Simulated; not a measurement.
Computed results, one entry a study.

```json
{"subject": "Lattice dynamics of As monolayer", "lattice_ang": [[3.6059, 0.0, -0.0], [-1.8029, 3.1228, -0.0], [-0.0, -0.0, 26.58]], "atoms": [["As", 0.3333, 0.6667, 0.4024], ["As", 0.6667, 0.3333, 0.3501]], "method": "DFT PBE, scalar-relativistic, plane waves, PAW", "program": "unnamed code", "settings_of_one_run": "cutoff 420 eV, 9×9×1 k-mesh, 3×3×1 q-mesh, fixed occupations", "cost": "4 runs, 4.9 min in all on 8 threads of Arm Neoverse V2, shared host (the runs of this entry)", "notes": "Values taken over the cell’s volume include its vacuum. The program’s warnings: rigid motions undeclared and symmetry narrowed by fft grid. In a sheet or slab the interpolated bending branch near Γ is rough, since the rotational sum rule isn’t imposed. Dielectric tensors refer to the cell with its vacuum. The starting cell was built on a prototype and not taken from a measurement. These are harmonic frequencies at zero temperature: anharmonic shifts, linewidths and thermal expansion are left out.", "results": {"space_group_after_relaxation_within_0p01_a": "P-3m1", "area_per_atom": "5.63 Å²", "gap_on_the_k_mesh": "1.64 eV", "highest_optical_mode_at_the_zone_centre_no_lo_to_term": "303 cm⁻¹", "lowest_optical_zone_centre_mode": "236 cm⁻¹", "largest_born_charge_third_of_the_trace": "0 e", "lowest_mode_on_the_q_mesh_acoustic_modes_at_gamma_apart": "43.2 cm⁻¹", "highest_frequency_on_the_path_or_at_a_solved_wavevector": "303 cm⁻¹", "zero_point_energy_per_atom": "28.6 meV", "heat_capacity_at_300_k": "23.5 J/(mol atoms K)", "vibrational_entropy_at_300_k": "38.9 J/(mol atoms K)", "imaginary_modes_on_the_3x3x1_q_mesh": "none"}}
```

[Logs are printed without paths, hosts, clocks, repeated set-up lines and the standing remarks that a program may print on its own settings, such as how far it seeks lower states.]

[Hosts, paths, dates, database ids (printed as entryN), source tags and the programs' standing remarks are cut or masked in the printed files.]
